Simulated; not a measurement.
# I(V) of Pt(100) / 4.5 Å vacuum / Al(100)

Aim: the current through Pt(100) / 4.5 Å vacuum / Al(100) against voltage, with the density solved under bias.

Method: plane-wave DFT, LDA, PAW files; density and current solved under bias between two reservoirs (Landauer), atoms on ideal sites; PAW set soft_1.

## Step 1: The starting structure

The cell holds 25 atoms: 13 Pt and 12 Al. Its edges and angles: a = 2.773 Å, b = 2.773 Å, c = 65.750 Å, α = 90.0°, β = 90.0°, γ = 90.0°. It derives from Pt and Al. Regions: left lead, 13 atoms (13 Pt); right lead, 12 atoms (12 Al). Vacuum lies along c.

## Step 2: The bias sweep

The density is solved on a 7×7 mesh with one point along the slab's normal, since vacuum closes the cell; the transmission takes a finer 16×16 mesh, because tunnelling weighs small parts of the zone. The current is taken at 300 K, and the energy step of 0.036 eV resolves that Fermi function; the density is filled with the wider smearing of 0.1 eV, which the coarser mesh needs. The outer part of each lead acts as a reservoir. Both signs of the bias are run because the two electrodes differ.

File input.yaml:

```yaml
crystal:
  lattice:
    - [2.7731313745, 0.0, 0.0]
    - [0.0, 2.7731313745, 0.0]
    - [0.0, 0.0, 65.7501979137]
  atoms:
    - { symbol: Pt, position: [0.0, 0.0, 0.1064635579] }
    - { symbol: Pt, position: [0.5, 0.5, 0.1362870422] }
    - { symbol: Pt, position: [0.0, 0.0, 0.1661105266] }
    - { symbol: Pt, position: [0.5, 0.5, 0.195934011] }
    - { symbol: Pt, position: [0.0, 0.0, 0.2257574954] }
    - { symbol: Pt, position: [0.5, 0.5, 0.2555809797] }
    - { symbol: Pt, position: [0.0, 0.0, 0.2854044641] }
    - { symbol: Pt, position: [0.5, 0.5, 0.3152279485] }
    - { symbol: Pt, position: [0.0, 0.0, 0.3450514328] }
    - { symbol: Pt, position: [0.5, 0.5, 0.3748749172] }
    - { symbol: Pt, position: [0.0, 0.0, 0.4046984016] }
    - { symbol: Pt, position: [0.5, 0.5, 0.434521886] }
    - { symbol: Pt, position: [0.0, 0.0, 0.4643453703] }
    - { symbol: Al, position: [0.0, 0.0, 0.532786229] }
    - { symbol: Al, position: [0.5, 0.5, 0.5655817029] }
    - { symbol: Al, position: [0.0, 0.0, 0.5983771768] }
    - { symbol: Al, position: [0.5, 0.5, 0.6311726507] }
    - { symbol: Al, position: [0.0, 0.0, 0.6639681247] }
    - { symbol: Al, position: [0.5, 0.5, 0.6967635986] }
    - { symbol: Al, position: [0.0, 0.0, 0.7295590725] }
    - { symbol: Al, position: [0.5, 0.5, 0.7623545464] }
    - { symbol: Al, position: [0.0, 0.0, 0.7951500204] }
    - { symbol: Al, position: [0.5, 0.5, 0.8279454943] }
    - { symbol: Al, position: [0.0, 0.0, 0.8607409682] }
    - { symbol: Al, position: [0.5, 0.5, 0.8935364421] }
kpoints:
  mp_grid: { grid: [7, 7, 1] }
hamiltonian:
  xc: lda
  pseudopotentials: { kind: paw, paw: { folder: soft_1 }, xc_functional: pbe }
scf:
  occupations: { method: fermi_dirac, width: 0.1 }
  max_iter: 80
output:
  current_voltage:
    leads: [[5, 7], [18, 20]]
    bias: [0.3, -0.3, 0.6, -0.6]
    kmesh: [16, 16]
    de: 0.036
    electrode_ends: [12, 13]
  write_potential: true
  write_density: true
  volumetric_format: npy
  elf: true
```

Command:

```
$ dft run input.yaml --threads 4 --pin off --max-ram 15360MiB --backend cpu --events-out ev --progress --plain --runs-dir out
```

Numbers of over 12 decimals in the logs are rounded to 6 here.

The log of the run:

```text
Engine: dft, aarch64-unknown-linux-gnu
Pseudopotentials: kind: paw
Pseudopotential: Pt, paw, valence charge 18, recommended cutoff 420 eV (normal), soft_1/Pt.paw
Pseudopotential: Al, paw, valence charge 3, recommended cutoff 420 eV (normal), soft_1/Al.paw
Functional definition: SPW92
  exchange = slater_x
  correlation = pw_c
Crystal: 25 atoms, lattice volume = 505.636 Å³
Basis set: ecut = 420 eV, 10087 PW (Γ)
Bands: 162, of which v1, the nominal top of the filled ones, is band 135 counted from 1 (134 counted from 0)
Symmetry: 8 space group operations
Space group: P4mm (ITA 99), of the structure as read, at distance tolerance 8.0e-5 Å
k-points: 10 of 49
Non-local potential: Pt, projectors of the file, l = 0: 3, l = 1: 2, l = 2: 2, l = 3: 1
Non-local potential: Al, projectors of the file, l = 0: 2, l = 1: 2, l = 2: 1
PAW form: soft (Blöchl's): semilocal exchange-correlation on the pseudo side does not see the compensation charge
PAW frozen core: Pt, regenerated for the run's functional, and the local potential with it (the file was generated under x = pbe(κ = 0.804, μ = 0.219515), c = pbe(β = 0.066725))
PAW frozen core: Al, regenerated for the run's functional, and the local potential with it (the file was generated under x = pbe(κ = 0.804, μ = 0.219515), c = pbe(β = 0.066725))
PAW one-centre angular grid: Pt, 590 points (default); XC on 64 Gauss nodes
PAW one-centre angular grid: Al, 110 points (default); XC on 64 Gauss nodes
Initial wavefunctions: pseudopotential atomic-orbital guess
Functional: x = slater, c = lda
SCF iter   1: F=—  HF=-165369.906539 eV  |F-HF|=—  |Δ(HF+E_count)|=         —  Δρ=1.07e-1  dr2=8.07e3  ethr=3.10e-3  ⟨swp⟩=7.4  Hψ=6777  notcnv=0  defer=8
preconditioner: auto → LDOS  [metal: Δε(μ)=0.026 eV  Ē_g=5.685 eV  σ=0.100 eV  W_gap=0.07  n_scr=126 (ndim 8)  ℏωp=21.3 eV  f_vac=0.179  D(μ)=20.53/eV (n_scr^D=180)  β→1.0]
SCF iter   2: F=—  HF=-165358.658144 eV  |F-HF|=—  |Δ(HF+E_count)|=    1.12e1  Δρ=6.08e-2  dr2=4.55e1  ethr=3.10e-3  ⟨swp⟩=3.0  Hψ=4314  notcnv=0  defer=16
SCF iter   3: F=—  HF=-165353.736315 eV  |F-HF|=—  |Δ(HF+E_count)|=    4.92e0  Δρ=2.15e-2  dr2=1.00e1  ethr=3.10e-3  ⟨swp⟩=2.6  Hψ=3567  notcnv=0  defer=39
SCF iter   4: F=—  HF=-165352.803959 eV  |F-HF|=—  |Δ(HF+E_count)|=   9.32e-1  Δρ=2.99e-3  dr2=8.88e-1  ethr=3.10e-3  ⟨swp⟩=2.0  Hψ=2709  notcnv=0  defer=37
SCF iter   5: F=—  HF=-165352.784313 eV  |F-HF|=—  |Δ(HF+E_count)|=   1.96e-2  Δρ=1.85e-3  dr2=1.30e-1  ethr=3.29e-4  ⟨swp⟩=2.0  Hψ=2496  notcnv=0  defer=53
SCF iter   6: F=—  HF=-165352.780388 eV  |F-HF|=—  |Δ(HF+E_count)|=   3.93e-3  Δρ=8.61e-4  dr2=3.50e-2  ethr=4.82e-5  ⟨swp⟩=1.4  Hψ=1752  notcnv=0  defer=53
SCF iter   7: F=—  HF=-165352.779855 eV  |F-HF|=—  |Δ(HF+E_count)|=   5.32e-4  Δρ=2.88e-4  dr2=1.89e-3  ethr=1.29e-5  ⟨swp⟩=1.5  Hψ=1572  notcnv=0  defer=53
SCF iter   8: F=—  HF=-165352.779985 eV  |F-HF|=—  |Δ(HF+E_count)|=   1.30e-4  Δρ=1.24e-4  dr2=5.86e-4  ethr=6.99e-7  ⟨swp⟩=2.3  Hψ=2324  notcnv=0  defer=53
SCF iter   9: F=—  HF=-165352.779946 eV  |F-HF|=—  |Δ(HF+E_count)|=   3.87e-5  Δρ=4.92e-5  dr2=3.03e-5  ethr=2.17e-7  ⟨swp⟩=2.2  Hψ=2352  notcnv=0  defer=53
SCF iter  10: F=—  HF=-165352.779480 eV  |F-HF|=—  |Δ(HF+E_count)|=   4.67e-4  Δρ=2.30e-5  dr2=6.62e-6  ethr=1.12e-8  ⟨swp⟩=2.4  Hψ=2486  notcnv=0  defer=53
SCF iter  11: F=—  HF=-165352.779479 eV  |F-HF|=—  |Δ(HF+E_count)|=   1.94e-7  Δρ=1.21e-5  dr2=2.37e-6  ethr=2.45e-9  ⟨swp⟩=2.1  Hψ=2558  notcnv=0  defer=53
SCF iter  12: F=—  HF=-165352.779479 eV  |F-HF|=—  |Δ(HF+E_count)|=   3.29e-7  Δρ=4.81e-6  dr2=4.03e-7  ethr=8.76e-10  ⟨swp⟩=2.3  Hψ=2414  notcnv=0  defer=53
SCF iter  13: F=-165352.779479 eV  HF=-165352.779479 eV  |F-HF|=8.41e-8  |Δ(HF+E_count)|=   1.16e-8  Δρ=2.36e-6  dr2=8.95e-8  ethr=3.70e-11  ⟨swp⟩=12.9  Hψ=5550  notcnv=0
SCF 1 converged in 13 iterations: F = -165352.779479 eV  dr2 = 8.95e-8
  greatest PAW one-centre occupation: 1.000 electrons in one spin orbital (limit 2), on the Pt atom at site 6 (counted from 0), in its partial waves of l = 0
bias +0 V, iteration  1: dr2 2.02e-1 eV, mean Fermi level 10.7891 eV
bias +0 V, iteration  2: dr2 1.28e-2 eV, mean Fermi level 10.7870 eV
bias +0 V, iteration  3: dr2 3.23e-3 eV, mean Fermi level 10.7876 eV
bias +0 V, iteration  4: dr2 5.23e-4 eV, mean Fermi level 10.7878 eV
bias +0 V, iteration  5: dr2 1.11e-4 eV, mean Fermi level 10.7879 eV
bias +0 V, iteration  6: dr2 5.36e-6 eV, mean Fermi level 10.7878 eV
bias +0 V, iteration  7: dr2 6.78e-7 eV, mean Fermi level 10.7877 eV
bias +0 V, iteration  8: dr2 4.34e-7 eV, mean Fermi level 10.7878 eV
bias +0 V, iteration  9: dr2 2.22e-8 eV, mean Fermi level 10.7878 eV
bias +0.3 V, iteration  1: dr2 1.46e2 eV, mean Fermi level 10.7001 eV
bias +0.3 V, iteration  2: dr2 1.30e1 eV, mean Fermi level 10.7604 eV
bias +0.3 V, iteration  3: dr2 1.15e-1 eV, mean Fermi level 10.7869 eV
bias +0.3 V, iteration  4: dr2 2.05e-3 eV, mean Fermi level 10.7890 eV
bias +0.3 V, iteration  5: dr2 1.11e-4 eV, mean Fermi level 10.7892 eV
bias +0.3 V, iteration  6: dr2 8.28e-6 eV, mean Fermi level 10.7887 eV
bias +0.3 V, iteration  7: dr2 1.18e-6 eV, mean Fermi level 10.7888 eV
bias +0.3 V, iteration  8: dr2 2.36e-7 eV, mean Fermi level 10.7888 eV
bias +0.3 V, iteration  9: dr2 3.20e-8 eV, mean Fermi level 10.7888 eV
bias -0.3 V, iteration  1: dr2 2.06e-2 eV, mean Fermi level 10.7865 eV
bias -0.3 V, iteration  2: dr2 8.34e-3 eV, mean Fermi level 10.7886 eV
bias -0.3 V, iteration  3: dr2 8.68e-5 eV, mean Fermi level 10.7876 eV
bias -0.3 V, iteration  4: dr2 3.75e-5 eV, mean Fermi level 10.7881 eV
bias -0.3 V, iteration  5: dr2 1.34e-6 eV, mean Fermi level 10.7879 eV
bias -0.3 V, iteration  6: dr2 1.12e-6 eV, mean Fermi level 10.7880 eV
[...]
bias -0.6 V, iteration  2: dr2 2.83e-2 eV, mean Fermi level 10.7889 eV
bias -0.6 V, iteration  3: dr2 6.16e-4 eV, mean Fermi level 10.7869 eV
bias -0.6 V, iteration  4: dr2 1.15e-4 eV, mean Fermi level 10.7879 eV
bias -0.6 V, iteration  5: dr2 1.38e-6 eV, mean Fermi level 10.7876 eV
bias -0.6 V, iteration  6: dr2 1.20e-5 eV, mean Fermi level 10.7876 eV
bias -0.6 V, iteration  7: dr2 8.80e-7 eV, mean Fermi level 10.7876 eV
bias -0.6 V, iteration  8: dr2 1.22e-6 eV, mean Fermi level 10.7876 eV
bias -0.6 V, iteration  9: dr2 4.60e-8 eV, mean Fermi level 10.7876 eV
transmission: 171 of 1710 steps passed
transmission: 342 of 1710 steps passed
[...]
transmission: 1710 of 1710 steps passed
WARN: The output density's exchange-correlation potential varies sharply where the density is thin. Do not read a vacuum level from v_tot or v_xc, or from such a field of the output density. On a cell that repeats whose density bears no net charge and no dipole along the vacuum's axis use v_es (v_loc + v_h of the components); under efield.dipole_correction with no amplitude use v_es + v_field, which holds any externa [...]
SCF converged after 13 iterations
Free energy (F): -165352.779479 eV
Harris-Foulkes:  -165352.779479 eV  (|F-HF|=8.41e-8)
Internal energy: -165351.856917 eV  (E = F + TS)
E sigma→0 (E₀):  -165352.318198 eV
Entropy (-TS):   -0.922562 eV (-36.902 meV/atom)
Fermi energy:    10.785207 eV
--- Per-component energies (eV) ---
  E_band       = -4369.011814
  E_kinetic    = 8026.075585
  E_local      = -2045423.063222  (includes V_loc(G=0)·N_el)
  E_nonlocal   = 2872.697807
  E_hartree    = 1019140.689967
  E_xc         = -3446.476778
  E_vxc        = -3870.957690  (∫ρ·V_xc dr)
  E_paw        = -125031.077123  (= ΣΔE_a)
  E_vpaw       = -4255.272750  (= ΣTr[D̂ρ^β])
  E_aug_tail   = 0.014160  (compensation charges beyond the density's cutoff)
  E_ewald      = 978502.583283
  E_core_change = 6.699404  (= ΣΔE_core)
  E_smearing   = -0.922562  (= −TS)
  E_closure    = -0.000000  (closes the sum)
  Σ components = -165352.779479   (vs F -165352.779479, Δ=0.00e0)
--- Band table (eV; the first three rows and the last of 10) ---
  k-point 0: bands = [... 131 lower, 10.4262, 10.5393, 10.5917, 10.7163, 10.7405, 10.7405, 10.8702, 10.8759, ... 23 higher]
  k-point 1: bands = [... 131 lower, 10.3398, 10.4666, 10.5767, 10.6503, 10.7292, 10.8857, 10.9002, 11.0141, ... 23 higher]
  k-point 2: bands = [... 131 lower, 10.0785, 10.3101, 10.3664, 10.4875, 10.4992, 10.5840, 10.6857, 10.7139, ... 23 higher]
  k-point 9: bands = [... 131 lower, 10.9475, 10.9718, 11.0244, 11.1168, 11.3772, 11.3972, 11.4084, 11.4901, ... 23 higher]
--- Current–voltage curve ---
  leads      : [5, 7] from 7.00 to 30.53 and [18, 20] from 35.03 to 58.75 Å, reservoirs outside 21.97 and 43.66
  electrodes : end at 30.53 and 35.03 Å
  density    : 205 bands, filled at a thermal energy of 1.000e-1 eV; current at 300 K
  bias (V)   current (A)   every other point   every other energy   edges, levels   drop (V)   electrons moved   misfit (meV)   iterations
        +0      0.0000e0            0.0000e0             0.0000e0        0.0000e0     +0.000            0.00e0           37.2   9
      +0.3     3.0054e-6           2.6966e-6            3.0044e-6       1.0022e-7     +0.282           5.29e-3           39.0   9
      -0.3    -2.2760e-6          -2.1443e-6           -2.2787e-6       2.9995e-9     -0.288          -5.73e-3           37.5   8
      +0.6     6.7166e-6           5.9648e-6            6.7261e-6       1.0462e-8     +0.563           1.06e-2           41.8   11
      -0.6    -4.3090e-6          -4.3035e-6           -4.3109e-6       5.8556e-9     -0.577          -1.16e-2           37.9   9
  At 0 V the conductance is 8.4713e-6 S, 1.1016e14 S/m².
```

It took 12 min on 4 threads of Arm Neoverse V2, shared host; peak memory 2.7 GiB.

The column dr2 measures how far the density is from self-consistency, as an energy; F and HF (Harris–Foulkes) agree once it is small.

Numbers from this step:

| Quantity | Value |
| --- | --- |
| free energy | -165352.7795 eV |
| energy at zero smearing | -165352.3182 eV |
| Fermi energy | 10.79 eV |
| conductance at 0 V | 1.10e14 S/m² |
| conductance at 0 V per cell | 0.1093 G₀ |
| current at 0.3 V | 3.01e-6 A |
| voltage drop at 0.3 V | 0.2825 V |
| current at -0.3 V | -2.28e-6 A |
| voltage drop at -0.3 V | -0.2879 V |
| current at 0.6 V | 6.72e-6 A |
| voltage drop at 0.6 V | 0.5632 V |
| current at -0.6 V | -4.31e-6 A |
| voltage drop at -0.6 V | -0.5770 V |
| cell area | 7.690 Å² |
| I/V at the lowest positive bias, per cell | 0.1293 G₀ |

Cell area 7.690 Å². Table of current through one cell, I by bias:

| bias (V) | current through one cell, I (μA) |
| --- | --- |
| -0.600 | -4.31 |
| -0.300 | -2.28 |
| 0.000 | 0 |
| 0.300 | 3.01 |
| 0.600 | 6.72 |

Curves for up to five of the biases; the window between the two Fermi levels is ±V/2. The transmission per spin, zone mean by energy, zero at the mean Fermi level; read off at these points:

| energy (eV) | 0 V | 0.3 V | -0.3 V | 0.6 V | -0.6 V |
| --- | --- | --- | --- | --- | --- |
| -0.576 | - | - | - | 0.145 | 0.109 |
| -0.504 | - | - | - | 0.163 | 0.125 |
| -0.396 | - | 0.127 | 0.119 | 0.151 | 0.108 |
| -0.324 | - | 0.151 | 0.123 | 0.129 | 0.0983 |
| -0.252 | 0.117 | 0.127 | 0.108 | 0.134 | 0.0932 |
| -0.180 | 0.140 | 0.123 | 0.101 | 0.150 | 0.0881 |
| -0.072 | 0.107 | 0.134 | 0.0927 | 0.150 | 0.0867 |
| 0.000 | 0.111 | 0.140 | 0.0976 | 0.142 | 0.0876 |
| 0.072 | 0.105 | 0.141 | 0.0934 | 0.169 | 0.0970 |
| 0.108 | 0.114 | 0.119 | 0.0941 | 0.158 | 0.109 |
| 0.180 | 0.120 | 0.142 | 0.0982 | 0.141 | 0.0904 |
| 0.252 | 0.106 | 0.113 | 0.114 | 0.128 | 0.0929 |
| 0.324 | - | 0.111 | 0.128 | 0.125 | 0.0990 |
| 0.396 | - | 0.115 | 0.107 | 0.118 | 0.117 |
| 0.504 | - | - | - | 0.118 | 0.113 |
| 0.576 | - | - | - | 0.119 | 0.138 |

Table of open channels of the leads at 0 V, zone mean by energy, zero at the Fermi level:

| energy (eV) | channels left | channels right |
| --- | --- | --- |
| -0.288 | 2.27 | 1.61 |
| -0.252 | 2.41 | 1.66 |
| -0.216 | 2.39 | 1.60 |
| -0.180 | 2.47 | 1.55 |
| -0.144 | 2.52 | 1.63 |
| -0.108 | 2.55 | 1.60 |
| -0.072 | 2.30 | 1.63 |
| -0.036 | 2.20 | 1.63 |
| 0.000 | 2.09 | 1.66 |
| 0.036 | 1.79 | 1.63 |
| 0.072 | 1.69 | 1.66 |
| 0.108 | 1.43 | 1.63 |
| 0.144 | 1.35 | 1.72 |
| 0.180 | 1.29 | 1.75 |
| 0.216 | 1.18 | 1.75 |
| 0.252 | 1.18 | 1.69 |
| 0.288 | 1.11 | 1.71 |

Hartree potential energy less that at 0 V, planar mean against z:

| z (Å) | 0.3 V (eV) | -0.3 V (eV) | 0.6 V (eV) | -0.6 V (eV) |
| --- | --- | --- | --- | --- |
| 0.0 | -0.0107 | 0.00257 | -0.0221 | 0.0076 |
| 2.5 | 0.0625 | -0.0665 | 0.125 | -0.130 |
| 5.0 | 0.133 | -0.133 | 0.266 | -0.264 |
| 7.5 | 0.151 | -0.149 | 0.301 | -0.300 |
| 10.0 | 0.151 | -0.149 | 0.301 | -0.300 |
| 12.5 | 0.150 | -0.149 | 0.300 | -0.299 |
| 15.0 | 0.149 | -0.148 | 0.298 | -0.297 |
| 17.5 | 0.146 | -0.146 | 0.291 | -0.293 |
| 20.0 | 0.144 | -0.145 | 0.287 | -0.291 |
| 22.5 | 0.146 | -0.146 | 0.292 | -0.293 |
| 25.0 | 0.144 | -0.145 | 0.289 | -0.292 |
| 27.5 | 0.142 | -0.144 | 0.284 | -0.290 |
| 30.0 | 0.139 | -0.142 | 0.277 | -0.286 |
| 32.5 | 0.0504 | -0.0529 | 0.102 | -0.104 |
| 35.0 | -0.138 | 0.143 | -0.274 | 0.286 |
| 37.5 | -0.140 | 0.143 | -0.279 | 0.286 |
| 40.0 | -0.139 | 0.142 | -0.277 | 0.285 |
| 42.5 | -0.138 | 0.142 | -0.276 | 0.285 |
| 45.0 | -0.137 | 0.143 | -0.273 | 0.286 |
| 47.5 | -0.139 | 0.144 | -0.278 | 0.289 |
| 50.0 | -0.144 | 0.145 | -0.286 | 0.291 |
| 52.5 | -0.147 | 0.148 | -0.295 | 0.296 |
| 55.0 | -0.148 | 0.150 | -0.296 | 0.299 |
| 57.5 | -0.149 | 0.151 | -0.297 | 0.301 |
| 60.0 | -0.152 | 0.150 | -0.305 | 0.299 |
| 62.5 | -0.105 | 0.0923 | -0.211 | 0.187 |
| 65.0 | -0.0327 | 0.0232 | -0.0662 | 0.0489 |

Electrostatic potential energy in the ca plane at fractional y = 0.000, with atoms of Pt and Al within 0.2 Å of it. With pseudopotentials it is smooth inside the atoms' cores, unlike the true potential.

Ten even steps from '0' (-58 eV) to '9' (16 eV), each cell a mean:
```
99951002799998400048999998779878999998789878
99974225899999632379999999877778999999777789
99998678999999876799999999987889999999887899
99999999999999999999999999999999999999999999
99998889999999988899999999988899999999988899
99986447999999754589999999877789999999877789
99962004899998510159999999778778999998778778
99850002799998300038999998789978999998799878
```
Columns run along c (16.0 Å, from fractional 0.38 to 0.62 of the cell; values clipped at the 3rd and 97th percentile), rows up along a (2.8 Å). Atoms in or near the plane, at fractional coordinates: Pt at (0.40, 0.00), Pt at (0.46, 0.00), Al at (0.53, 0.00), Al at (0.60, 0.00).

Valence density in the ca plane at fractional y = 0.000, with atoms of Pt and Al within 0.2 Å of it. It is the smooth field of the valence electrons, not physical close to the nuclei.

Values in units of 1e0 e/Å³, 5 rows by 16 columns, each cell a mean:
```
0.2 3.7 5.4 0.3 0.3 4.7 4.4 0.1 0.0 0.1 0.1 0.2 0.1 0.2 0.1 0.2
0.3 0.7 1.0 0.3 0.3 0.9 0.8 0.1 0.0 0.1 0.2 0.2 0.2 0.2 0.2 0.2
0.3 0.3 0.4 0.3 0.3 0.4 0.3 0.1 0.0 0.1 0.2 0.2 0.2 0.2 0.2 0.2
0.3 1.5 2.1 0.3 0.3 1.9 1.7 0.1 0.0 0.1 0.2 0.2 0.2 0.2 0.2 0.2
0.2 4.8 6.9 0.3 0.3 6.1 5.6 0.2 0.0 0.1 0.1 0.2 0.1 0.2 0.1 0.2
```
Columns run along c (16.0 Å, from fractional 0.38 to 0.62 of the cell), rows up along a (2.8 Å). Atoms in or near the plane, at fractional coordinates: Pt at (0.40, 0.00), Pt at (0.46, 0.00), Al at (0.53, 0.00), Al at (0.60, 0.00).

ELF in the ca plane at fractional y = 0.000, with atoms of Pt and Al within 0.2 Å of it. It is the smooth field of the valence electrons, not physical close to the nuclei.

Values in units of 1e-1, 5 rows by 16 columns, each cell a mean:
```
1.9 4.6 5.1 2.1 2.0 5.0 5.0 2.1 1.7 6.3 2.2 4.2 3.2 4.5 1.8 4.1
2.4 2.9 3.2 2.4 2.3 2.9 3.3 1.6 1.2 6.8 7.0 5.6 5.6 5.5 6.1 5.9
2.6 2.5 2.6 2.5 2.5 2.5 3.0 1.5 1.0 6.3 7.6 5.8 6.5 5.7 6.7 5.9
2.2 3.4 3.9 2.3 2.2 3.7 3.9 1.8 1.4 6.9 5.5 5.2 4.8 5.3 4.7 5.5
1.7 5.0 5.5 2.1 2.0 5.3 5.3 2.2 1.8 5.9 2.5 3.7 2.7 4.1 2.0 3.4
```
Columns run along c (16.0 Å, from fractional 0.38 to 0.62 of the cell), rows up along a (2.8 Å). Atoms in or near the plane, at fractional coordinates: Pt at (0.40, 0.00), Pt at (0.46, 0.00), Al at (0.53, 0.00), Al at (0.60, 0.00).

The biased cycles converged, and the potential of a lead differs from one period to the next by at most 42 meV, within some hundredths of an eV as wanted.

By hand: at 0.6 V the transmission averages 0.144 per spin between −V/2 and V/2, so I ≈ G0 T V = 7.748×10⁻⁵ S × 0.144 × 0.6 V = 6.7e-6 A, against 6.7e-6 A from the program's sum.

## Step 3: Slope of the curve

This step: plane-wave DFT, LDA, PAW files; density and current solved under bias between two reservoirs (Landauer), differences of the sweep; PAW set soft_1.

The dI/dV by differences by bias:

| bias (V) | dI/dV by differences (G0 a cell) |
| --- | --- |
| -0.450 | 0.0875 |
| -0.150 | 0.0979 |
| 0.150 | 0.129 |
| 0.450 | 0.160 |

Rectification, by row:

| \|V\| (V) | I(+V) / \|I(-V)\| |
| --- | --- |
| 0.3 | 1.321 |
| 0.6 | 1.559 |

## Step 4: Outcome

```yaml
conductance_at_0_v: 1.1e14 S/m²
current_density_at_minus_0p6_v: -5.60e13 A/m²
current_density_at_minus_0p3_v: -2.96e13 A/m²
current_density_at_0p3_v: 3.91e13 A/m²
current_density_at_0p6_v: 8.73e13 A/m²
voltage_drop_at_0p6_v: 0.563 V
```

What this shows: The junction passes 8.7e13 A/m² at 0.6 V and has a conductance of 1.1e14 S/m² at 0 V. With 0.11 G0 per surface cell the junction lies between tunnelling and contact. 93.9 % of the bias falls between the cuts in the two leads at 0.6 V, the rest at the reservoirs. From 0.3 to 0.6 V in size, I/V changes by a factor of 1.1 on the positive branch (near linear) and 0.95 on the negative one (near linear). At ±0.6 V the current is 1.6 times larger when the lower lead has the higher Fermi level, and the half mesh gives the same sense (1.4). On every other k-point the current differs by up to 11 % (at 0.6 V), so the mesh isn't converged. Spin-orbit coupling is left out, which matters for Pt. Al(100) is compressed by 3.1 % in plane to fit Pt(100), at its own atomic volume.

[Logs are printed without paths, hosts, clocks, repeated set-up lines and the standing remarks that a program may print on its own settings, such as how far it seeks lower states.]

[Hosts, paths, dates, database ids (printed as entryN), source tags and the programs' standing remarks are cut or masked in the printed files.]
